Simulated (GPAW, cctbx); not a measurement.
## Bonding in ScPd3 as X-rays see it

Question: by how much does bonding change the X-ray structure factors of ScPd3, how firmly does DFT give the change, and what does a routine refinement make of it?

The structure was built from the Cu3Au structure type, with a starting volume within about 10 % of a database entry's, and then relaxed; it need not be the stable form. All numbers below are calculated.

**1. Find the equilibrium geometry**

The density hangs on the geometry, so cell and atoms are relaxed first, with the symmetry held. The cutoff is set higher than for the density because stress converges slowly with plane waves.

Settings: GPAW 26.7.0, PBE, 570 eV, 5×5×5 k-points, Fermi–Dirac width 0.1 eV, BFGS to 0.03 eV/Å.

```text
cell
1.0
     3.874828698    0.000000000    0.000000000
     0.000000000    3.874828698    0.000000000
     0.000000000    0.000000000    3.874828698
Sc Pd
1 3
Direct
0.000000000 0.000000000 0.000000000
0.000000000 0.500000000 0.500000000
0.500000000 0.000000000 0.500000000
0.500000000 0.500000000 0.000000000
```

```console
$ OMP_NUM_THREADS=1 mpirun -n 4 gpaw python run.py > gpaw.log
```

```text
BFGS:    0      -19.461321        1.648776
BFGS:    1      -19.566208        1.315414
BFGS:    2      -19.766718        0.153550
BFGS:    3      -19.770040        0.017147
cell  4.0016 4.0016 4.0016  90.00 90.00 90.00
volume 64.077 A^3, largest force 0.000 eV/A, largest stress 0.17 GPa
```

After 3 steps the volume has changed by +10.1 % and the energy by -0.309 eV; the largest stress left is 0.17 GPa. It took 52 s on 4 cores of Arm Neoverse N1 (shared host), peak memory 0.74 GiB.

Relaxed structure: Pm-3m (no. 221), a = 4.0016 Å, b = 4.0016 Å, c = 4.0016 Å, α = 90.00°, β = 90.00°, γ = 90.00°.

| atom | mult. | x | y | z |
| --- | --- | --- | --- | --- |
| Pd1 | 3 | 0 | 1/2 | 1/2 |
| Sc1 | 1 | 0 | 0 | 0 |

**2. Density and charge transfer**

X-rays see the whole electron density, so the PAW density is rebuilt with its core regions. Subtracting spherical free atoms from the same code cancels the cores and leaves the deformation density Δρ, the part due to bonding.

Settings: PBE, 450 eV, 6×6×6 k-points, Fermi–Dirac width 0.1 eV; primitive cell of 4 atoms.

```console
$ OMP_NUM_THREADS=1 mpirun -n 4 gpaw python run.py > gpaw.log
```

```text
|iter:   1|       0s |  -27.828235 | +0.53 |       |
|iter:   2|       0s |  -23.211255 | -1.02 | -0.75 |
|iter:   3|       1s |  -20.353302 | -0.94 | -0.95 |
...
|iter:  12|       9s |  -19.629472c| -6.62 | -5.08c|
|iter:  13|      10s |  -19.629472c| -7.19 | -5.51c|
|iter:  14|      11s |  -19.629471c| -7.60c| -5.81c|
```

```text
grid (40, 40, 40)  electrons 159.000  moved by bonding 1.416 e
deformation density beyond 0.5 A of the nuclei: max 0.071, min -0.239 e/A^3
atom        x       y       z   Voronoi charge  moment
Pd1    0.0000  0.5000  0.5000      0.049       0.00
Pd2    0.5000  0.0000  0.5000      0.049       0.00
Pd3    0.5000  0.5000  0.0000      0.049       0.00
Sc4    0.0000  0.0000  0.0000     -0.146       0.00
mean inner potential of superposed free atoms 24.432 V
total magnetic moment 0.000 muB
```

Deformation density in a plane through the shortest contact of the Pd atom at the origin, in 0.01 e/Å³ (clipped at ±99); x from -1.6 to 4.4 Å, y from 2.4 down to -2.4 Å:

```text
  4   4  -6 -16 -13  -5  -7   3   3  -7  -5 -13 -16  -6   4   4
  4   4   1  -6 -12  -7   0   3   3   0  -7 -12  -6   1   4   4
  3   3   4   4   4   3   3   3   3   3   3   4   4   4   3   3
  3   3   4   4   3   3   3   3   3   3   3   3   4   4   3   3
  4   4   1  -7 -13  -8  -1   3   3  -1  -8 -13  -7   1   4   4
  4   4  -7 -16   .  -2  -8   3   3  -8  -2   . -16  -7   4   4
  4   3 -13   .   .   . -13   3   3 -13   .   .   . -13   3   4
  3   3  -8  -1   . -16  -6   4   4  -6 -16   .  -1  -8   3   3
  3   3  -1  -8 -13  -6   1   4   4   1  -6 -13  -8  -1   3   3
  3   3   3   3   3   4   4   3   3   4   4   3   3   3   3   3
  3   3   3   3   4   4   4   3   3   4   4   4   3   3   3   3
  3   3   0  -7 -12  -6   2   4   4   2  -6 -12  -7   0   3   3
  3   3  -8  -4 -14 -16  -6   4   4  -6 -16 -14  -4  -8   3   3
```

Atoms in or within 0.15 Å of the plane: Pd (0.0, 0.0), Pd (2.8, 0.0) Å. Dots mark points within about 0.45 Å of a nucleus; large values next to them are atomic features.

Sc gains most (-0.15 e) and Pd loses most (+0.05 e), which isn't the order of electronegativity: valence and coordination count too, and Voronoi cells cut space at the midplane whatever the atoms' sizes. Along the shortest contact from the Pd atom at the map's origin, Pd–Pd at 2.83 Å, Δρ is +0.05 e/Å³ at the midpoint: little piles up between the atoms, as is usual in a metallic crystal, which this run finds. At the midpoints of other shortest contacts it is +0.04 (Pd–Sc, 2.83 Å) e/Å³. Point values carry grid noise of about 0.01 e/Å³. The run needed 14 iterations, 22 s.

**3. Structure factors**

The Fourier components of Δρ, added to those of the free atoms, give the static X-ray structure factors; the Mott–Bethe relation turns them into the Fourier components V of the potential that fast electrons feel.

```text
static structure factors of the conventional cell: F in electrons, V (Mott-Bethe) in volts
   h  k  l      d  |F| table  |F| free   |F| DFT   change   |V| free  |V| DFT  change %
   0  1  0  4.0016    24.367    24.241    24.007   -0.233     0.870    1.137     30.7
   0  1  1  2.8296    22.891    22.842    22.657   -0.185     1.236    1.342      8.6
   1  1  1  2.3103   123.457   123.301   122.408   -0.892    13.630   13.971      2.5
   0  2  0  2.0008   116.573   116.494   115.782   -0.712    12.172   12.376      1.7
   0  2  1  1.7896    19.678    19.678    19.584   -0.094     1.219    1.241      1.8
   1  2  1  1.6336    18.946    18.948    18.835   -0.113     1.155    1.177      1.9
   0  2  2  1.4148    97.988    98.068    98.112    0.044     8.724    8.718     -0.1
   1  2  2  1.3339    17.280    17.296    17.303    0.007     0.981    0.980     -0.1
   0  3  0  1.3339    17.280    17.296    17.295   -0.001     0.981    0.981      0.0
   0  3  1  1.2654    16.843    16.865    16.921    0.056     0.932    0.925     -0.7
   1  3  1  1.2065    89.193    89.369    89.543    0.174     7.251    7.232     -0.3
   2  2  2  1.1552    86.853    87.051    87.239    0.189     6.868    6.850     -0.3
   0  3  2  1.1098    15.759    15.799    15.886    0.087     0.811    0.803     -0.9
   1  3  2  1.0695    15.457    15.499    15.578    0.079     0.777    0.771     -0.8
```

The largest X-ray change is -0.89 e on 111, 0.7 % of |F|. For electrons V goes as (Z − F)/g², so a change of F counts against Z − F, which is small at low angle and wherever the atoms' terms cancel: |V| of 010 moves by +30.7 % (0.87 to 1.14 V) against -1.0 % in |F|. The tabulated Hartree–Fock atoms differ from the free DFT atoms by up to 0.20 e, so the choice of reference atom matters too.

**4. Convergence**

Cutoff and k-mesh: one is changed at a time, to find what the result needs.

| run | ΔF 111 (e) | ΔF 020 (e) | ΔF 010 (e) | q(Sc) (e) | moved (e) | time |
| --- | --- | --- | --- | --- | --- | --- |
| 450 eV 6×6×6 | -0.892 | -0.712 | -0.233 | -0.146 | 1.416 | 22 s |
| 250 eV 6×6×6 | -0.926 | -0.737 | -0.242 | -0.151 | 1.561 | 12 s |
| 350 eV 6×6×6 | -0.900 | -0.717 | -0.235 | -0.148 | 1.436 | 18 s |
| 750 eV 6×6×6 | -0.893 | -0.711 | -0.233 | -0.146 | 1.427 | 43 s |
| 450 eV 2×2×2 | -0.850 | -0.654 | -0.253 | -0.153 | 1.336 | 12 s |
| 450 eV 3×3×3 | -0.899 | -0.727 | -0.228 | -0.141 | 1.434 | 12 s |

Within 0.02 e of the base on all three: 450 eV 3×3×3, 350 eV 6×6×6 and 750 eV 6×6×6. The largest error, 0.058 e, comes with 450 eV 2×2×2. The moved charge is off by up to 10 % among these runs. Times are from shared hosts.

**5. Refining ordinary atoms against data with bonding**

Routine crystallography fits spherical atoms. To see the bias, intensities are simulated from tabulated atoms plus the DFT change ΔF, so that bonding alone can misfit (2108 reflections of the full sphere, merged to the counts below, to 0.5 Å, 1 % proportional noise plus counting noise, assumed isotropic U as listed, Δρ smeared by the mean U) and refined with cctbx over different ranges.

```csv
range,data,R1,GooF,U Pd1 (true 0.006),U Sc1 (true 0.008),largest shift (Å),"Δρ max, min (e/Å³)"
all data,79,0.0033,1.32,0.0060,0.0080,0.0000,"0.13, -0.22"
"low resolution, d > 0.84",23,0.0031,1.58,0.0056,0.0077,0.0000,"0.09, -0.16"
"high order, d < 0.75",49,0.0023,0.90,0.0060,0.0080,0.0000,"0.11, -0.15"
"occupancies free, d > 0.7",34,0.0034,1.55,0.0059,0.0082,0.0000,"0.10, -0.15"
```

With all data GooF is 1.32, so the misfit of spherical atoms stands above the noise; the top residual peak lies 2.00 Å from Pd and 2.00 Å from Pd. U of Pd1 is off by -7 % at low resolution and by +0 % from high-order data, where mostly the cores scatter (GooF 0.90). Symmetry fixes every coordinate, so the shifts are zero by construction. With Pd1 held at 1 and the scale free, the other occupancies refine to Sc1 1.006(0.004), within three s.u. of full.

**6. Answer**

Bonding moves 1.42 e in the primitive cell of ScPd3 and changes the structure factors of the conventional cell in the table above by at most 0.89 e (111, 0.7 %), and among reflections above 2 % of the strongest by up to 1.0 % (010). The shortest bond, Pd–Pd, has Δρ = +0.05 e/Å³ at its midpoint, with no localised bond charge. Within 0.02 e of the base on all three: 450 eV 3×3×3, 350 eV 6×6×6 and 750 eV 6×6×6. The largest error, 0.058 e, comes with 450 eV 2×2×2. The moved charge is off by up to 10 % among these runs. With all data GooF is 1.32, so the misfit of spherical atoms stands above the noise. Limits: static density, frozen cores, no spin–orbit coupling.

[Outputs are excerpts: Python notices, other lines and further rows are left out; steps that failed or that the build refused (PBEsol, TPSS) are not shown.]

[Logs are printed without paths, hosts, clocks, repeated set-up lines and the standing remarks that a program may print on its own settings, such as how far it seeks lower states.]
